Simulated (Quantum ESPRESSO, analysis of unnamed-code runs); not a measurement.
# Force constant and deuterium shift of the N–H stretching mode at a boron vacancy in cubic BN

## Why I want the isotope line

Hydrogen can saturate one of the broken nitrogen bonds around a boron vacancy in cubic BN. An infrared line from that bond would reveal the complex, and replacing H by deuterium would show that hydrogen carries the line. I have a harmonic calculation for the neutral complex, made without spin polarisation, and want to check its isotope shift by hand. I also want to know whether the hydrogen recoils against one nitrogen atom or against the whole cage.

| quantity | symbol | value | unit | origin |
| --- | --- | --- | --- | --- |
| local mode | ν~_1 | 3232.3 | cm⁻¹ | computed [1] |
| highest mode carried mainly by host atoms among the displaced ones | ν~_h | 1020 | cm⁻¹ | computed [1] |
| share of the squared mass-weighted amplitude on the H atom | p | 0.936 | – | computed [1] |
| its mass in the calculation | m_1 | 1.0080 | u | tabulated atomic mass |
| mass of the new isotope | m_2 | 2.0141 | u | tabulated isotope mass |
| mass of a nearest neighbour, N (1 within 12 % of the shortest distance) | M | 14.01 | u | tabulated atomic mass |
| shortest distance to a neighbour | d | 1.037 | Å | computed [2] |

[1] Computed: Quantum ESPRESSO 7.5, plane-wave DFT, PBE, GBRV 1.5 PBE potentials; harmonic modes of the atoms near the defect from central differences of forces, the other atoms held.

[2] Computed: Quantum ESPRESSO 7.5, plane-wave DFT, PBE, GBRV 1.5 PBE potentials; relaxation of all atoms of a defect supercell at fixed charge in a uniform background.

Constants: u = 1.6605×10⁻²⁷ kg; c = 2.9979×10⁸ m/s.

Only one nitrogen lies close to the hydrogen, so I begin with a single bond.

## Two masses on a spring

The electronic energy depends on where the nuclei are and on their charges. In the Born–Oppenheimer approximation it does not depend on their masses, so H and D have the same force constants.

I now replace everything that moves against the hydrogen by one body of mass χM, where M is the mass of one nitrogen. This neglects the springs that tie the nitrogen to the crystal, which is reasonable while the mode lies far above the host vibrations. For displacements u₁ of the hydrogen and u₂ of the counter-mass,

m ü₁ = −k(u₁ − u₂)

χM ü₂ = −k(u₂ − u₁)

Adding the equations for an oscillation at ω gives m u₁ + χM u₂ = 0, so u₂ = −(m/χM) u₁. Putting this into the first equation gives

ω² = (k/m)(1 + m/χM) = k(1/m + 1/χM)

The hydrogen's share of the squared mass-weighted amplitude is

p = m u₁² / (m u₁² + χM u₂²) = 1/(1 + m/χM) = χM/(m + χM)

and therefore

χM = pm/(1 − p)

## Counter-mass and force constant

The computed share gives

χM = 0.936 × 1.0080 u / (1 − 0.936) = 14.7 u

χ = 14.7/14.01 = 1.05

The hydrogen thus recoils against little more than its one nitrogen neighbour. The reduced mass is

μ = m₁χM/(m₁ + χM) = 1.0080 × 14.7/(1.0080 + 14.7) u = 0.9433 u

With ω = 2πc ν̃₁, and a factor of 100 to turn cm⁻¹ into m⁻¹,

k = μω² = 0.9433 × 1.6605×10⁻²⁷ kg × (2π × 2.9979×10⁸ m/s × 100 × 3232.3 m⁻¹)² = 581 N/m

The unit kg/s² is N/m, and the size is that of an ordinary single N–H bond. The value belongs to the complex as calculated, with all spins paired.

## Deuterium

I keep k and χM fixed and change only the light mass:

ν̃₂ = ν̃₁ √[(1/m₂ + 1/χM)/(1/m₁ + 1/χM)]

ν̃₂ = 3232.3 × √[(1/2.0141 + 1/14.7)/(1/1.0080 + 1/14.7)] = 2358.8 cm⁻¹

The ratio of the lines is 3232.3/2358.8 = 1.370.

Two limits bracket the possible pictures. A rigid cage has χ → ∞:

ν̃₂⁽⁰⁾ = 3232.3 × √(1.0080/2.0141) = 2286.7 cm⁻¹

A free N–H molecule has χ = 1:

ν̃₂⁽¹⁾ = 3232.3 × √[1.0080 × (2.0141 + 14.01)/(2.0141 × (1.0080 + 14.01))] = 2362.0 cm⁻¹

## Against the full dynamical matrix

The reference is the same computed force-constant matrix, solved again with the deuterium mass. It therefore tests my treatment of the masses and says nothing about the accuracy of the forces.

| quantity | by hand | reference | unit | hand value less reference |
| --- | --- | --- | --- | --- |
| counter-mass from the share against the dynamical matrix with the new mass | 2358.8 | 2361.9 (a) | cm⁻¹ | −3.1 |
| rigid cage against the dynamical matrix with the new mass | 2286.7 | 2361.9 (a) | cm⁻¹ | −75 |
| free diatomic against the dynamical matrix with the new mass | 2362.0 | 2361.9 (a) | cm⁻¹ | +0.10 |

(a) Full calculation, as in [1].

The rigid cage is 75 cm⁻¹ too low because it forbids the nitrogen's recoil. The estimate from the share is only 3.1 cm⁻¹ too low, but rounding p accounts for only about half a cm⁻¹, so the rest needs a cause.

An exact relation helps. For any harmonic mode, ω² is the ratio of Σ uᵢΦᵢⱼuⱼ to Σ mᵢuᵢ², where Φ is the force-constant matrix, and this ratio is stationary in the displacements. A small change of the light mass then acts only through the denominator:

d(ω²)/ω² = −p dm/m

The frequency shift thus measures the average of p over ln m between H and D. The free molecule gives almost exactly the right shift, so its average share is right. Yet at the H mass its share M/(m₁ + M) lies below the computed 0.936, because its χ of 1 is less than 1.05. The true share must therefore fall below the molecular one on the way to D. This shows that the free molecule's near-perfect hit comes from two deviations that cancel.

The likely reason is the spring K that I neglected between the nitrogen and the crystal. With it, the nitrogen responds at frequency ω as if its mass were M − K/ω². The highest host-like mode, at 1020 cm⁻¹, sets an upper bound on K/M, so the reduction is at most about a tenth of M at the H line and a fifth at the D line. The nitrogen moves more easily at the lower frequency, which raises the D line above my fixed-mass estimate. The sign is right, and a spring of half the greatest strength would be enough. This spring alone, however, would push χ at the H mass below one. The slight excess over one therefore needs a further force, perhaps a direct one between the hydrogen and the rest of the cage; that part is conjecture.

The model would fail if the hydrogen were shared between several neighbours, or if the line came close to the host vibrations. Neither happens here. In an experiment, however, the D line would fall where cubic BN itself absorbs by two-phonon processes, so it may be harder to see than the H line.

## What limits the accuracy

The limiting input is the computed H frequency. The force constant scales as ν̃₁² and the D line as ν̃₁, so an error of 2 % in ν̃₁, plausible for PBE when the electronic state is the right one, means 4 % in k and nearly 50 cm⁻¹ in the D line.

Whether it is the right one is open. In the neutral complex, the broken bonds of the other nitrogen atoms leave two electrons for a twofold level. They would be expected to occupy it singly with parallel spins, as a triplet. My calculation allows no spin polarisation and fills the level half with paired spins. A spin-polarised calculation is left out here, so I cannot say how far the relaxed geometry, the force constants and the H line would change, and the 2 % does not include this. The comparison with the dynamical matrix cannot show it either, because both sides rest on the same forces. It remains a test of the mass models, but k and the absolute positions of both lines are provisional for the real neutral complex.

Anharmonicity is a further correction: it typically lowers an N–H stretch by one to two hundred cm⁻¹, and the D stretch by less, so the measured ratio should be somewhat smaller than the harmonic one.

The share matters mainly for the counter-mass, through

d(χM)/χM = dp/[p(1 − p)]

A change of 0.001 in p moves χM by nearly 2 %, but the D line by only about 1 cm⁻¹.

Wall times in the study that this comes from, which may hold more runs than are used here (Quantum ESPRESSO's pw.x, PBE, cutoff 612.3 eV), all on 4 MPI ranks of Arm Neoverse V1, shared host:

| run | formula | atoms | k-mesh | runs | wall time |
| --- | --- | --- | --- | --- | --- |
| cell relaxation | BN | 2 | 10×10×10 | 1 | 4.6 s |
| relaxation of atoms | B31HN32 | 64 | – | 1 | 1.7 min |
| SCF | B31HN32 | 64 | – | 42 | 9.5 to 13 s each |
